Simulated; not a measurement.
# Ta2O5 (98 atoms): melt and quench, part 3 of 4

What local order forms when Ta2O5 (98 atoms) is quenched by DFT dynamics?

Kohn-Sham DFT, r2SCAN, PAW (set soft_2), plane waves.

The cell: 70 O and 28 Ta. Sampling is at Γ alone, for a cell whose shortest periodic width is 11 Å. No spin–orbit coupling is included.

So far, density (g/cm³): step 5 (structure statistics late in the run) 7.49.

### 7. Held at 300 K

A hold at room temperature samples the structure of the quenched cell.

input.yaml reads:

```yaml
crystal:
  lattice:
    - [11.1116, 0.0, 0.0]
    - [0.0, 11.1116, 0.0]
    - [0.0, 0.0, 11.1116]
  atoms:
    - { symbol: O, position: [0.06239, 0.86687, 0.73034] }
    - { symbol: O, position: [0.53614, 0.97987, 0.30206] }
    - { symbol: O, position: [0.47704, 0.44009, 0.22978] }
    - { symbol: O, position: [0.38144, 0.02432, 0.5484] }
    [... 88 atom lines left out ...]
    - { symbol: Ta, position: [0.99442, 0.68292, 0.2587] }
    - { symbol: Ta, position: [0.76586, 0.50674, 0.3852] }
    - { symbol: Ta, position: [0.85423, 0.46523, 0.06484] }
    - { symbol: Ta, position: [0.14842, 0.36451, 0.96223] }
    - { symbol: Ta, position: [0.93375, 0.99901, 0.02425] }
    - { symbol: Ta, position: [0.4536, 0.85246, 0.88733] }
kpoints:
  mp_grid: { grid: [1, 1, 1] }
hamiltonian:
  xc: r2scan
scf:
  occupations: { method: fermi_dirac, width: 0.05 }
output:
  forces: true
md:
  timestep: 1.5
  n_steps: 890
  ensemble: nvt_nose_hoover
  temperature: 300
  initial_velocities: maxwell_boltzmann
  seed: 308
```

On the command line:

```
> dft run input.yaml --threads 32 --pin off --max-ram 143360MiB --backend cuda --events-out ev --progress --plain --runs-dir out
```

Numbers of over 12 decimals in the logs are rounded to 6 here.

What it wrote:

```text
[...]
Crystal: 98 atoms, lattice volume = 1371.923 Å³
Basis set: ecut = 500 eV, 34889 PW (Γ), exchange–correlation on 360×360×360 points (64 copies of the dense FFT grid, shifted against one another)
Bands: 490, of which v1, the nominal top of the filled ones, is band 392 counted from 1 (391 counted from 0)
Symmetry: 1 space group operations
k-points: 1
[...]
SCF iter   1: F=—  HF=-318340.988774 eV  |F-HF|=—  |Δ(HF+E_count)|=         —  Δρ=1.17e-2  dr2=2.10e0  dr2_τ=6.83e0  ethr=1.77e-3  ⟨swp⟩=6.0  Hψ=1829  notcnv=0  defer=37
[...]
SCF iter   3: F=—  HF=-318342.147220 eV  |F-HF|=—  |Δ(HF+E_count)|=   2.57e-2  Δρ=2.78e-3  dr2=6.78e-2  dr2_τ=6.78e-3  ethr=2.52e-5  ⟨swp⟩=2.0  Hψ=519  notcnv=0  defer=53
automatic band count: iteration 3 solves 454 bands in place of 490: the levels show a gap, and the empty bands left out lie too high to hold charge; the band table lists the bands solved (type scf.n_extra_bands for more)
SCF iter   4: F=—  HF=-318342.155500 eV  |F-HF|=—  |Δ(HF+E_count)|=   8.28e-3  Δρ=6.97e-4  dr2=6.20e-3  dr2_τ=1.11e-3  ethr=8.65e-6  ⟨swp⟩=2.0  Hψ=611  notcnv=0  defer=53
[...]
SCF iter  11: F=-318342.156110 eV  HF=-318342.156110 eV  |F-HF|=5.66e-8  |Δ(HF+E_count)|=   2.13e-7  Δρ=1.46e-6  dr2=5.07e-8  dr2_τ=3.18e-9  ethr=1.25e-11  ⟨swp⟩=4.0  Hψ=1435  notcnv=0
SCF 1 converged in 11 iterations: F = -318342.156110 eV  dr2 = 5.07e-8
[...]
md step     0: t =     0.00 fs  T =   300.0 K  F+E_penalty+E_count = -318342.15610997 eV  E_kin = 3.761466 eV  conserved = -318338.39464400 eV  (11 SCF iters)
[... from here on, the SCF cycles and remarks between the steps are left out ...]
md step    72: t =   108.00 fs  T =   361.6 K  F+E_penalty+E_count = -318343.98816355 eV  E_kin = 4.533463 eV  conserved = -318338.40064309 eV  (4 SCF iters)
md step   162: t =   243.00 fs  T =   316.8 K  F+E_penalty+E_count = -318344.47211415 eV  E_kin = 3.972200 eV  conserved = -318338.40457252 eV  (4 SCF iters)
md step   252: t =   378.00 fs  T =   272.2 K  F+E_penalty+E_count = -318344.83883388 eV  E_kin = 3.413230 eV  conserved = -318338.40611170 eV  (4 SCF iters)
md step   342: t =   513.00 fs  T =   284.1 K  F+E_penalty+E_count = -318345.54428631 eV  E_kin = 3.561640 eV  conserved = -318338.40910411 eV  (4 SCF iters)
md step   432: t =   648.00 fs  T =   308.5 K  F+E_penalty+E_count = -318345.98980720 eV  E_kin = 3.868157 eV  conserved = -318338.40909424 eV  (4 SCF iters)
md step   522: t =   783.00 fs  T =   318.7 K  F+E_penalty+E_count = -318345.45567412 eV  E_kin = 3.995579 eV  conserved = -318338.40648168 eV  (4 SCF iters)
md step   612: t =   918.00 fs  T =   351.2 K  F+E_penalty+E_count = -318345.50250835 eV  E_kin = 4.403630 eV  conserved = -318338.40672295 eV  (4 SCF iters)
md step   702: t =  1053.00 fs  T =   278.6 K  F+E_penalty+E_count = -318345.39525879 eV  E_kin = 3.493658 eV  conserved = -318338.40655958 eV  (4 SCF iters)
md step   792: t =  1188.00 fs  T =   316.1 K  F+E_penalty+E_count = -318345.89697716 eV  E_kin = 3.963268 eV  conserved = -318338.40917628 eV  (4 SCF iters)
md step   882: t =  1323.00 fs  T =   289.7 K  F+E_penalty+E_count = -318345.87226662 eV  E_kin = 3.632106 eV  conserved = -318338.40952827 eV  (4 SCF iters)
md step   889: t =  1333.50 fs  T =   264.3 K  F+E_penalty+E_count = -318345.57422571 eV  E_kin = 3.314401 eV  conserved = -318338.40781369 eV  (4 SCF iters)
md step   890: t =  1335.00 fs  T =   266.5 K  F+E_penalty+E_count = -318345.60406359 eV  E_kin = 3.341078 eV  conserved = -318338.40839912 eV  (8 SCF iters)
SCF converged after 8 iterations
[...]
Free energy (F): -318345.604064 eV
[...]
Internal energy: -318345.604064 eV  (E = F + TS)
E sigma→0 (E₀):  -318345.604064 eV
Fermi energy:    8.155612 eV
[...]
--- Forces (eV/Å), atoms counted from 1 ---
[... 98 lines of forces left out ...]
  max |Σ_I F_I| component: 3.36e-4 eV/Å
--- MD trajectory: 890 steps, t = 0.0 → 1335.0 fs ---
[...]
conserved energy: peak-to-peak 1.717e-2 eV (1.752e-4 eV/atom) over 1335.0 fs
```

It took 7.1 min on 1 × NVIDIA GB200 with 32 threads of Arm Neoverse V2, shared host; peak memory 1.5 GiB.

That memory is the host's.

Rows from the run:

| time (fs) | T (K) | potential (meV/atom) | conserved (meV/atom) |
| --- | --- | --- | --- |
| 0.0 | 300 | 0.0 | 0.00 |
| 94.5 | 351 | -16.1 | -0.08 |
| 189.0 | 286 | -15.6 | -0.09 |
| 270.0 | 349 | -30.2 | -0.12 |
| 364.5 | 303 | -30.8 | -0.14 |
| 445.5 | 305 | -34.3 | -0.13 |
| 540.0 | 314 | -39.0 | -0.15 |
| 621.0 | 261 | -33.1 | -0.11 |
| 715.5 | 288 | -35.2 | -0.13 |
| 796.5 | 317 | -32.4 | -0.11 |
| 891.0 | 353 | -33.8 | -0.13 |
| 972.0 | 312 | -33.3 | -0.13 |
| 1066.5 | 292 | -34.9 | -0.14 |
| 1147.5 | 336 | -40.5 | -0.17 |
| 1242.0 | 303 | -37.6 | -0.15 |
| 1335.0 | 266 | -35.2 | -0.14 |

Mean square displacement from the first frame to the last: O 0.20 Å², Ta 0.11 Å².

The mean square displacement by time lag:

| time lag (fs) | O (Å²) | Ta (Å²) |
| --- | --- | --- |
| 2 | 1.0e-4 | 1.1e-5 |
| 28 | 0.0225 | 0.00367 |
| 57 | 0.0410 | 0.0118 |
| 84 | 0.0485 | 0.0204 |
| 140 | 0.0636 | 0.0366 |
| 168 | 0.0713 | 0.0434 |
| 195 | 0.0786 | 0.0489 |
| 224 | 0.0853 | 0.0539 |
| 250 | 0.0910 | 0.0580 |
| 279 | 0.0965 | 0.0617 |
| 306 | 0.102 | 0.0647 |
| 362 | 0.117 | 0.0699 |
| 390 | 0.122 | 0.0716 |
| 417 | 0.126 | 0.0729 |
| 446 | 0.131 | 0.0742 |
| 472 | 0.135 | 0.0754 |
| 501 | 0.139 | 0.0767 |
| 528 | 0.144 | 0.0780 |
| 584 | 0.154 | 0.0797 |
| 612 | 0.158 | 0.0805 |
| 639 | 0.160 | 0.0812 |
| 668 | 0.164 | 0.0820 |

The vibrational density of states has structure finer than the step of the table below, so its rows give means over 50 cm⁻¹, whole bins alone (the curve runs from 0 to 1497 cm⁻¹). Peaks (cm⁻¹: height): O 311.9: 1.35, 951.3: 0.398; Ta 78.0: 1.72.

From 713 steps of 1.5 fs, resolution about 31 cm-1. Table of vibrational density of states by wavenumber; means over each step; values in 1e-3 per cm⁻¹:

| wavenumber (cm⁻¹) | O | Ta |
| --- | --- | --- |
| 50 | 0.320 | 1.34 |
| 100 | 0.513 | 1.65 |
| 150 | 0.736 | 1.29 |
| 200 | 0.886 | 0.780 |
| 250 | 1.10 | 0.468 |
| 300 | 1.27 | 0.204 |
| 350 | 1.20 | 0.143 |
| 400 | 1.11 | 0.109 |
| 450 | 1.06 | 0.0811 |
| 500 | 0.959 | 0.0631 |
| 550 | 0.821 | 0.0414 |
| 600 | 0.671 | 0.0299 |
| 650 | 0.550 | 0.0274 |
| 700 | 0.463 | 0.0233 |
| 750 | 0.240 | 0.0113 |
| 800 | 0.266 | 0.00840 |
| 850 | 0.289 | 0.00855 |
| 900 | 0.258 | 0.00763 |
| 950 | 0.360 | 0.00939 |
| 1000 | 0.223 | 0.00541 |
| 1050 | 0.0396 | 0.00108 |
| 1100 | 0.00971 | 3.4e-4 |
| 1150 | 0.00496 | 2.2e-4 |
| 1200 | 0.00422 | 1.7e-4 |
| 1250 | 0.00212 | 1.2e-4 |
| 1300 | 0.00143 | 7.8e-5 |
| 1350 | 8.4e-4 | 5.9e-5 |
| 1400 | 6.0e-4 | 5.2e-5 |
| 1450 | 4.4e-4 | 3.8e-5 |

Over the second half of 1335 fs the temperature averages 306 K with swings of 24 K r.m.s. The conserved energy stays within 0.18 meV/atom, peak to peak. From first frame to last O has the largest mean square displacement, 0.20 Å² at the end; the farthest move is 1.28 Å. Distinct peaks of the vibrational density of states (O) stand at 312 and 951 cm⁻¹; the one at 312 cm⁻¹ is strongest. The count of bonds goes from 160 in the first frame to 163 in the last, by one set of cutoffs: 4 pairs passed out of them and 7 came within. The run spans 1.33 ps, too short for its means to be equilibrium values.

### 8. Local order late in the run

The g(r) is a mean over the second half; what follows it is taken at the last frame.

Density 7.49 g/cm³, 14.00 Å³ an atom.

Mean of 14 frames. g(r), total and by pair (bins of 0.2 Å):

| r (Å) | total | O-O | O-Ta | Ta-Ta |
| --- | --- | --- | --- | --- |
| 1.70 | 0.10 | 0.00 | 0.24 | 0.00 |
| 1.90 | 2.81 | 0.00 | 6.88 | 0.00 |
| 2.10 | 1.40 | 0.00 | 3.42 | 0.00 |
| 2.30 | 0.39 | 0.25 | 0.65 | 0.00 |
| 2.50 | 0.85 | 1.52 | 0.18 | 0.00 |
| 2.70 | 1.43 | 2.73 | 0.09 | 0.00 |
| 2.90 | 1.16 | 2.17 | 0.10 | 0.12 |
| 3.10 | 0.82 | 1.32 | 0.18 | 0.85 |
| 3.30 | 0.65 | 0.80 | 0.27 | 1.59 |
| 3.50 | 0.68 | 0.60 | 0.63 | 1.44 |
| 3.70 | 1.07 | 0.78 | 0.97 | 3.33 |
| 3.90 | 1.10 | 0.93 | 1.17 | 1.88 |
| 4.10 | 0.99 | 0.78 | 1.35 | 0.50 |
| 4.30 | 1.02 | 0.60 | 1.69 | 0.33 |
| 4.50 | 1.07 | 0.74 | 1.58 | 0.63 |
| 4.70 | 1.08 | 0.98 | 1.26 | 0.74 |
| 4.90 | 1.06 | 1.17 | 0.99 | 0.82 |
| 5.10 | 1.00 | 1.20 | 0.77 | 0.87 |
| 5.30 | 1.06 | 1.27 | 0.80 | 1.15 |
| 5.50 | 1.09 | 1.23 | 0.87 | 1.29 |

Bonds by pair of elements; cutoffs follow the first minimum of g(r), held within bounds set by covalent radii, and pairs that aren't listed don't count as bonded:

| pair A-B | cutoff (Å) | bonds | mean length (Å) | spread (Å) | shortest (Å) | B about A | A about B |
| --- | --- | --- | --- | --- | --- | --- | --- |
| O-Ta | 2.77 | 163 | 2.01 | 0.146 | 1.80 | 2.33 | 5.82 |

How many atoms have how many bonded neighbours:

| element | mean | 2 | 3 | 5 | 6 | 7 |
| --- | --- | --- | --- | --- | --- | --- |
| O | 2.33 | 47 | 23 | 0 | 0 | 0 |
| Ta | 5.82 | 0 | 0 | 8 | 17 | 3 |

For some of the pairs, g(r) has its first main peak near 2.7 Å (O-O) and 1.9 Å (O-Ta). With the cutoffs above, 67 % of O atoms have 2 and 61 % of Ta atoms have 6 bonded neighbours.

### 9. Cell and atoms relaxed

Cell and atoms are freed together, to release stress as well as forces.

input.yaml reads:

```yaml
crystal:
  lattice:
    - [11.1116, 0.0, 0.0]
    - [0.0, 11.1116, 0.0]
    - [0.0, 0.0, 11.1116]
  atoms:
    - { symbol: O, position: [0.07474, 0.84327, 0.71633] }
    - { symbol: O, position: [0.53898, 0.9609, 0.28498] }
    - { symbol: O, position: [0.47863, 0.44197, 0.23067] }
    - { symbol: O, position: [0.46725, 0.99758, 0.51984] }
    [... 88 atom lines left out ...]
    - { symbol: Ta, position: [0.01239, 0.68543, 0.26086] }
    - { symbol: Ta, position: [0.78438, 0.52089, 0.393] }
    - { symbol: Ta, position: [0.8584, 0.45776, 0.07937] }
    - { symbol: Ta, position: [0.14819, 0.3627, 0.96256] }
    - { symbol: Ta, position: [0.9112, 0.94712, 0.05113] }
    - { symbol: Ta, position: [0.43823, 0.85107, 0.86231] }
kpoints:
  mp_grid: { grid: [1, 1, 1] }
hamiltonian:
  xc: r2scan
scf:
  occupations: { method: fermi_dirac, width: 0.05 }
output:
  forces: true
relax:
  f_tol: 0.05
  max_steps: 150
  cell: {}
```

What it wrote:

```text
[...]
Crystal: 98 atoms, lattice volume = 1371.923 Å³
Basis set: ecut = 500 eV, 34889 PW (Γ), exchange–correlation on 360×360×360 points (64 copies of the dense FFT grid, shifted against one another)
Bands: 490, of which v1, the nominal top of the filled ones, is band 392 counted from 1 (391 counted from 0)
Symmetry: 1 space group operations
[...]
k-points: 1
[...]
SCF iter   1: F=—  HF=-318344.406525 eV  |F-HF|=—  |Δ(HF+E_count)|=         —  Δρ=1.15e-2  dr2=2.08e0  dr2_τ=6.61e0  ethr=1.77e-3  ⟨swp⟩=6.0  Hψ=1828  notcnv=0  defer=36
[...]
SCF iter   4: F=—  HF=-318345.603042 eV  |F-HF|=—  |Δ(HF+E_count)|=   7.86e-3  Δρ=6.19e-4  dr2=4.72e-3  dr2_τ=8.30e-4  ethr=8.45e-6  ⟨swp⟩=2.0  Hψ=613  notcnv=0  defer=57
[...]
SCF iter  11: F=-318345.603885 eV  HF=-318345.603885 eV  |F-HF|=7.82e-8  |Δ(HF+E_count)|=   1.36e-7  Δρ=1.57e-6  dr2=5.38e-8  dr2_τ=4.05e-9  ethr=1.28e-11  ⟨swp⟩=3.0  Hψ=1656  notcnv=0
SCF 1 converged in 11 iterations: F = -318345.603885 eV  dr2 = 5.38e-8
[...]
relax step   1: F+E_penalty+E_count = -318345.60388548 eV  Δ(F+E_penalty+E_count) = +0.000e0 eV  max|allowed force component| = 2.026e0 eV/Å  Δτ_max = 0.0000 Å  P = -2.190 GPa  Ω = 1371.923 Å³  (11 SCF iters, dr2 threshold 1.00e-7 eV, accepted)
[... from here on, the SCF cycles and remarks between the steps are left out ...]
relax step   5: F+E_penalty+E_count = -318349.78386298 eV  Δ(F+E_penalty+E_count) = -1.177e-1 eV  max|allowed force component| = 4.671e-1 eV/Å  Δτ_max = 0.2000 Å  P = +0.038 GPa  Ω = 1343.902 Å³  energy of the carried Pulay correction = +1.354e-2 eV  (8 SCF iters, dr2 threshold 9.80e-6 eV, accepted)
relax step   9: F+E_penalty+E_count = -318349.91962907 eV  Δ(F+E_penalty+E_count) = -2.078e-4 eV  max|allowed force component| = 6.167e-1 eV/Å  Δτ_max = 0.0773 Å  P = -0.043 GPa  Ω = 1344.937 Å³  energy of the carried Pulay correction = +1.304e-2 eV  (7 SCF iters, dr2 threshold 9.80e-6 eV, accepted)
relax step  13: F+E_penalty+E_count = -318350.00574100 eV  Δ(F+E_penalty+E_count) = -9.669e-3 eV  max|allowed force component| = 4.277e-1 eV/Å  Δτ_max = 0.1707 Å  P = -0.288 GPa  Ω = 1349.735 Å³  energy of the carried Pulay correction = +1.070e-2 eV  (9 SCF iters, dr2 threshold 2.05e-6 eV, accepted)
relax step  17: F+E_penalty+E_count = -318350.63330383 eV  Δ(F+E_penalty+E_count) = -6.856e-2 eV  max|allowed force component| = 1.536e-1 eV/Å  Δτ_max = 0.2000 Å  P = -0.041 GPa  Ω = 1361.943 Å³  energy of the carried Pulay correction = +4.791e-3 eV  (8 SCF iters, dr2 threshold 2.84e-6 eV, accepted)
relax step  21: F+E_penalty+E_count = -318350.65676291 eV  Δ(F+E_penalty+E_count) = +1.482e-3 eV  max|allowed force component| = 9.650e-2 eV/Å  Δτ_max = 0.0577 Å  P = +0.020 GPa  Ω = 1362.488 Å³  energy of the carried Pulay correction = +4.528e-3 eV  (9 SCF iters, dr2 threshold 2.95e-7 eV, rejected (line search))
relax step  22: F+E_penalty+E_count = -318350.66268632 eV  Δ(F+E_penalty+E_count) = -4.442e-3 eV  max|allowed force component| = 2.329e-2 eV/Å  Δτ_max = 0.0288 Å  P = -0.002 GPa  Ω = 1363.305 Å³  energy of the carried Pulay correction = +4.135e-3 eV  (11 SCF iters, accepted)
relax step  23: F+E_penalty+E_count = -318350.65417637 eV  Δ(F+E_penalty+E_count) = +8.510e-3 eV  max|allowed force component| = 2.324e-2 eV/Å  Δτ_max = 0.0000 Å  P = +0.006 GPa  Ω = 1363.305 Å³  stress off target by 1.55e-2 GPa  SCF on the basis re-selected at this cell (its energy is not comparable with the rows above)  (7 SCF iters)
basis re-selected at this cell: Δ(F+E_penalty+E_count) = +8.510e-3 eV, ΔP = +0.008 GPa vs the last step (what re-selecting the basis moved, of the pressure what is left beyond the Pulay correction that the steps carried, after the strain that the cell walked since its last selection, [...]
SCF converged after 7 iterations
Free energy (F): -318350.654176 eV
[...]
Internal energy: -318350.654176 eV  (E = F + TS)
E sigma→0 (E₀):  -318350.654176 eV
Fermi energy:    8.245922 eV
[...]
--- Forces (eV/Å), atoms counted from 1 ---
[... 98 lines of forces left out ...]
  max |Σ_I F_I| component: 3.25e-5 eV/Å
--- Stress (GPa, compression-positive) ---
        0.001018       0.005784      -0.006461
        0.005788       0.006691       0.005081
       -0.006460       0.005080       0.011718
  P = ⅓ Tr σ = 0.0065 GPa (0.065 kbar)
--- Band table (eV) ---
[... left out ...]
--- Relaxed structure (22 steps of the walk, 20 accepted, 1 SCFs on fresh bases) ---
  F+E_penalty+E_count = -318350.65417637 eV   max|allowed force component| = 2.324e-2 eV/Å   (the final SCF, on the basis selected at the relaxed cell)
  cell:  # Å, volume = 1363.3048 Å³
    - [11.032956, -0.028349, 0.169157]
    - [-0.028349, 11.027945, -0.367834]
    - [0.169157, -0.367834, 11.219769]
  atoms:
[... 98 atom lines left out ...]
```

Run time: 23 s. Hardware: 1 × NVIDIA GB200 with 32 threads; peak memory 1.6 GiB; 2.1 min of CPU time.

That memory is the host's.

The program notes that the band table was not solved further than the SCF left it.

The steps of the relaxation (22 of 23):

| step | energy less that of the first step (eV) | largest force component (eV/Å) | pressure (GPa) | volume (Å³) |
| --- | --- | --- | --- | --- |
| 1 | 0.0000 | 2.0263 | -2.19 | 1371.92 |
| 2 | -2.9224 | 1.3308 | -0.08 | 1350.80 |
| 3 | -3.8630 | 0.5220 | 0.09 | 1344.10 |
| 4 | -4.0623 | 0.4879 | -0.06 | 1346.61 |
| 5 | -4.1800 | 0.4671 | 0.04 | 1343.90 |
| 6 | -4.2753 | 0.3826 | 0.04 | 1343.34 |
| 7 | -4.3122 | 0.1407 | -0.03 | 1343.97 |
| 8 | -4.3155 | 0.4075 | 0.17 | 1343.81 |
| 9 | -4.3157 | 0.6167 | -0.04 | 1344.94 |
| 10 | -4.3352 | 0.2792 | -0.04 | 1347.99 |
| 11 | -4.3645 | 0.1445 | 0.07 | 1346.67 |
| 13 | -4.4019 | 0.4277 | -0.29 | 1349.74 |
| 14 | -4.4691 | 0.5731 | -0.11 | 1349.20 |
| 15 | -4.7765 | 0.4466 | 0.12 | 1352.75 |
| 16 | -4.9609 | 0.2132 | 0.03 | 1357.05 |
| 17 | -5.0294 | 0.1536 | -0.04 | 1361.94 |
| 18 | -5.0291 | 0.6739 | 0.06 | 1362.44 |
| 19 | -5.0449 | 0.1382 | 0.00 | 1362.21 |
| 20 | -5.0544 | 0.0687 | -0.03 | 1363.97 |
| 21 | -5.0529 | 0.0965 | 0.02 | 1362.49 |
| 22 | -5.0588 | 0.0233 | 0.00 | 1363.30 |
| 23* | -5.0503 | 0.0232 | 0.01 | 1363.30 |

Relaxation steps marked * repeat the geometry before them on a plane-wave basis chosen anew for their cell, so energy and pressure can jump there. Other such steps can lie between the rows shown. Relaxation steps 18, 21 were tried and not accepted.

| cell as run | before | after | change |
| --- | --- | --- | --- |
| a (Å) | 11.112 | 11.034 | -0.7 % |
| b (Å) | 11.112 | 11.034 | -0.7 % |
| c (Å) | 11.112 | 11.227 | +1.0 % |
| α (°) | 90.00 | 93.79 | +4.2 % |
| β (°) | 90.00 | 88.25 | -1.9 % |
| γ (°) | 90.00 | 90.32 | +0.4 % |
| volume (Å³/atom) | 14.00 | 13.91 | -0.6 % |

The atoms that moved most (Å, as changes of fractional coordinates times the final cell):

| atom | dx | dy | dz | length |
| --- | --- | --- | --- | --- |
| O70 | 0.910 | 0.361 | 0.228 | 1.005 |
| O64 | -0.207 | 0.943 | -0.019 | 0.965 |
| O20 | -0.260 | 0.316 | -0.801 | 0.900 |
| O15 | -0.284 | 0.728 | -0.378 | 0.868 |
| O25 | -0.226 | 0.272 | 0.645 | 0.736 |
| Ta91 | 0.023 | -0.493 | -0.544 | 0.735 |
| O16 | 0.090 | -0.421 | -0.554 | 0.702 |
| O50 | 0.468 | -0.488 | 0.144 | 0.691 |

The relaxation changed the energy by -51.5 meV/atom, and atoms moved by 0.41 Å r.m.s., 1.0 Å at most.

### 10. Distances and neighbours after relaxation

Density 7.54 g/cm³, 13.91 Å³ an atom.

Pair distribution functions g(r), in bins of 0.2 Å:

| r (Å) | total | O-O | O-Ta | Ta-Ta |
| --- | --- | --- | --- | --- |
| 1.70 | 0.14 | 0.00 | 0.35 | 0.00 |
| 1.90 | 2.75 | 0.00 | 6.75 | 0.00 |
| 2.10 | 1.50 | 0.00 | 3.67 | 0.00 |
| 2.30 | 0.30 | 0.12 | 0.59 | 0.00 |
| 2.50 | 0.84 | 1.62 | 0.05 | 0.00 |
| 2.70 | 1.52 | 2.91 | 0.07 | 0.00 |
| 2.90 | 1.21 | 2.30 | 0.07 | 0.16 |
| 3.10 | 0.64 | 1.03 | 0.11 | 0.83 |
| 3.30 | 0.65 | 0.78 | 0.35 | 1.38 |
| 3.50 | 0.71 | 0.69 | 0.49 | 1.91 |
| 3.70 | 1.09 | 0.70 | 1.21 | 2.93 |
| 3.90 | 1.12 | 0.92 | 1.15 | 2.33 |
| 4.10 | 0.98 | 0.76 | 1.34 | 0.50 |
| 4.30 | 1.01 | 0.55 | 1.74 | 0.22 |
| 4.50 | 1.08 | 0.90 | 1.46 | 0.34 |
| 4.70 | 1.06 | 0.97 | 1.25 | 0.74 |
| 4.90 | 1.05 | 1.12 | 1.04 | 0.58 |
| 5.10 | 1.00 | 1.21 | 0.72 | 1.06 |
| 5.30 | 1.12 | 1.26 | 0.88 | 1.48 |

Bonds by pair of elements; cutoffs follow the first minimum of g(r), held within bounds set by covalent radii, and pairs that aren't listed don't count as bonded:

| pair A-B | cutoff (Å) | bonds | mean length (Å) | spread (Å) | shortest (Å) | B about A | A about B |
| --- | --- | --- | --- | --- | --- | --- | --- |
| O-Ta | 2.76 | 162 | 1.99 | 0.126 | 1.78 | 2.31 | 5.79 |

How many atoms have how many bonded neighbours:

| element | mean | 2 | 3 | 5 | 6 | 7 |
| --- | --- | --- | --- | --- | --- | --- |
| O | 2.31 | 48 | 22 | 0 | 0 | 0 |
| Ta | 5.79 | 0 | 0 | 10 | 14 | 4 |

Bond angles (no mean is given where the spread exceeds 20°):

| angle | count | mean (°) | spread (°) |
| --- | --- | --- | --- |
| O-Ta-O | 394 | - | - |
| Ta-O-Ta | 114 | - | - |

Bond length by coordination (bonds to H left out):

| element | coordination | atoms | mean bond length (Å) |
| --- | --- | --- | --- |
| O | 2 | 48 | 1.93 |
| O | 3 | 22 | 2.09 |
| Ta | 5 | 10 | 1.93 |
| Ta | 6 | 14 | 2.01 |
| Ta | 7 | 4 | 2.06 |

First main peaks of g(r), for some of the pairs, lie near 2.8 Å (O-O), 1.9 Å (O-Ta) and 3.7 Å (Ta-Ta). Counting bonds as in the table, 69 % of O atoms have 2 and 50 % of Ta atoms have 6 bonded neighbours. Bonds at O atoms with 2 neighbours average 1.93 Å, against 2.09 Å at those with 3.

(Continued in part 4 of 4.)

[Logs are printed without paths, hosts, clocks, repeated set-up lines and the standing remarks that a program may print on its own settings, such as how far it seeks lower states.]

[Hosts, paths, dates, database ids (printed as entryN), source tags and the programs' standing remarks are cut or masked in the printed files.]
